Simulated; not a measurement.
```cif
data_pbo
_symmetry_space_group_name_H-M 'P 1'
_symmetry_Int_Tables_number 1
_cell_length_a 3.9330
_cell_length_b 3.9330
_cell_length_c 29.1898
_cell_angle_alpha 90.000
_cell_angle_beta 90.000
_cell_angle_gamma 90.000
_cell_volume 451.53
loop_
_atom_site_label
_atom_site_type_symbol
_atom_site_fract_x
_atom_site_fract_y
_atom_site_fract_z
_atom_site_occupancy
Pb1 Pb 0.50000 0.00000 0.29120 1
O2 O 0.00000 0.00000 0.33177 1
O3 O 0.50000 0.50000 0.33177 1
Pb4 Pb 0.00000 0.50000 0.37237 1
Pb5 Pb 0.50000 0.00000 0.45949 1
O6 O 0.00000 0.00000 0.50000 1
O7 O 0.50000 0.50000 0.50000 1
Pb8 Pb 0.00000 0.50000 0.54051 1
Pb9 Pb 0.50000 0.00000 0.62763 1
O10 O 0.00000 0.00000 0.66823 1
O11 O 0.50000 0.50000 0.66823 1
Pb12 Pb 0.00000 0.50000 0.70880 1
_calc_subject 'Simulated STM of tetragonal PbO, 3 layers, AA'
_calc_method 'plane-wave DFT, LDA, built-in PAW; Tersoff-Hamann images (and 1 further level or step)'
_calc_program 'unnamed code'
_calc_settings_of_one_run 'cutoff 420 eV, 16×16×1 k-mesh, Fermi-Dirac occupations, smearing width 0.05 eV, surface tetragonal PbO, 3 layers, AA, biases (-1, -1.5, -2.5, 1, 1.5, 2.5) V, heights (3.5) Å'
_calc_cost '4 runs, 5.2 min in all on 4 threads of Arm Neoverse V2, shared host (the runs of this entry)'
_calc_notes 'The program’s warnings: xc potential rough in thin density. Spin-orbit coupling is left out, which matters for the bands of elements this heavy.'
_calc_filled_states_sample_bias_minus_1_v_setpoint_the_mean_density_at_3p5_a 'corrugation 0.42 Å, highest over Pb'
_calc_filled_states_sample_bias_minus_1p5_v_setpoint_the_mean_density_at_3p5_a 'corrugation 0.49 Å, highest over Pb'
_calc_filled_states_sample_bias_minus_2p5_v_setpoint_the_mean_density_at_3p5_a 'corrugation 0.77 Å, highest over Pb'
_calc_empty_states_sample_bias_plus_1_v_setpoint_the_mean_density_at_3p5_a 'corrugation 1.3 Å, highest over O'
_calc_empty_states_sample_bias_plus_1p5_v_setpoint_the_mean_density_at_3p5_a 'corrugation 0.18 Å, highest over Pb'
_calc_empty_states_sample_bias_plus_2p5_v_setpoint_the_mean_density_at_3p5_a 'corrugation 0.14 Å, highest over Pb'
```

[Logs are printed without paths, hosts, clocks, repeated set-up lines and the standing remarks that a program may print on its own settings, such as how far it seeks lower states.]

[Hosts, paths, dates, database ids (printed as entryN), source tags and the programs' standing remarks are cut or masked in the printed files.]
